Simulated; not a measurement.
## GaH3 (model cell, started as ReO3 type), mode at q = (-0.5, -0.5, -0.5) of 69.4i cm⁻¹, pattern of space group no. 167: energy from the parent against largest atomic shift, fitted and tested on a withheld row

System: GaH3 (model cell, started as ReO3 type), mode at q = (-0.5, -0.5, -0.5) of 69.4i cm⁻¹, pattern of space group no. 167, 2 Ga and 6 H in the cell. Cell as run: a = 4.861, b = 4.861, c = 4.861 Å, angles 90.0, 60.0, 60.0°, 8 atoms. From the study “GaH3 (model cell, started as ReO3 type): following an unstable mode”.

Method: DFT LDA, scalar-relativistic, plane waves, PAW. Settings shared by all rows: cutoff 420 eV, Methfessel-Paxton occupations, smearing width 0.15 eV. How so shallow a well moves with the k mesh was not tested. Each path keeps the symmetry of its pattern, so a lower phase may lie along a pattern not tried. The q mesh stands for a supercell only 6.9 Å across, so branches between the solved wavevectors are rough. The starting cell was built on a prototype and not taken from a measurement, so the phase need not exist.

Results; the value marked ? is withheld:

```tsv
largest atomic shift (Å)	energy from the parent (meV/atom)
0	0.00
0.04	-0.02
0.08	?
0.14	-0.04
0.22	0.60
0.32	3.68
0.45	14.47
```

Q: Choose a law, fit it, and give the withheld energy from the parent (largest atomic shift = 0.08 Å).

**Law.** Measured from the parent, where it is zero, the energy is expanded in even powers of the amplitude, as for a mode whose two signs are alike. In symbols, E = c2 u² + c4 u⁴ + c6 u⁶, with energy from the parent in meV/atom.

**Fit.** Least squares on 5 rows gives c2 = -11.6408, c4 = 520.446 and c6 = -543.656.

```tsv
largest atomic shift (Å)	computed	fit	computed − fit
0.04	-0.02	-0.017	-0.003
0.14	-0.04	-0.032	-0.008
0.22	0.60	0.594	0.006
0.32	3.68	3.682	-0.002
0.45	14.47	14.470	0.000
```

The quadratic term is negative, so the parent is unstable along this mode; the fit's minimum lies at u = 0.107 Å, 0.0659 meV/atom down.

**Prediction.** At largest atomic shift = 0.08 Å the law predicts -0.053 meV/atom. The computed value is -0.06 meV/atom, within one unit of its last digit of the prediction. The row lies between fitted rows, so this is an interpolation. The miss is of the size of the rounding of the printed values.

Wall times in the study that this comes from, which may hold more runs than are used here (LDA, GaH3, cutoff 420 eV), all on 4 threads of Arm Neoverse V2, shared host:

| run | atoms | k-mesh | q-mesh | runs | wall time |
| --- | --- | --- | --- | --- | --- |
| SCF | 4 | 6×6×6 | – | 1 | 0.41 s |
| cell relaxation | 4 | 6×6×6 | – | 1 | 1.9 s |
| cell relaxation | 4 | 10×10×10 | – | 2 | 1.3 s each |
| DFPT phonons | 4 | 10×10×10 | – | 1 | 6.9 s |
| DFPT phonons | 4 | 10×10×10 | 2×2×2 | 1 | 29 s |
| SCF | 8 | 10×6×6 | – | 8 | 1.3 to 1.6 s each |
| cell relaxation | 8 | 10×6×6 | – | 1 | 16 s |
| cell relaxation | 8 | 8×8×10 | – | 1 | 7.8 s |
| DFPT phonons | 8 | 8×8×10 | – | 1 | 44 s |
| SCF | 8 | 10×10×10 | – | 14 | 1.3 to 3.3 s each |
| cell relaxation | 8 | 10×10×10 | – | 2 | 5.3 to 32 s each |
| DFPT phonons | 8 | 10×10×10 | – | 1 | 2.2 min |

[Logs are printed without paths, hosts, clocks, repeated set-up lines and the standing remarks that a program may print on its own settings, such as how far it seeks lower states.]

[Hosts, paths, dates, database ids (printed as entryN), source tags and the programs' standing remarks are cut or masked in the printed files.]
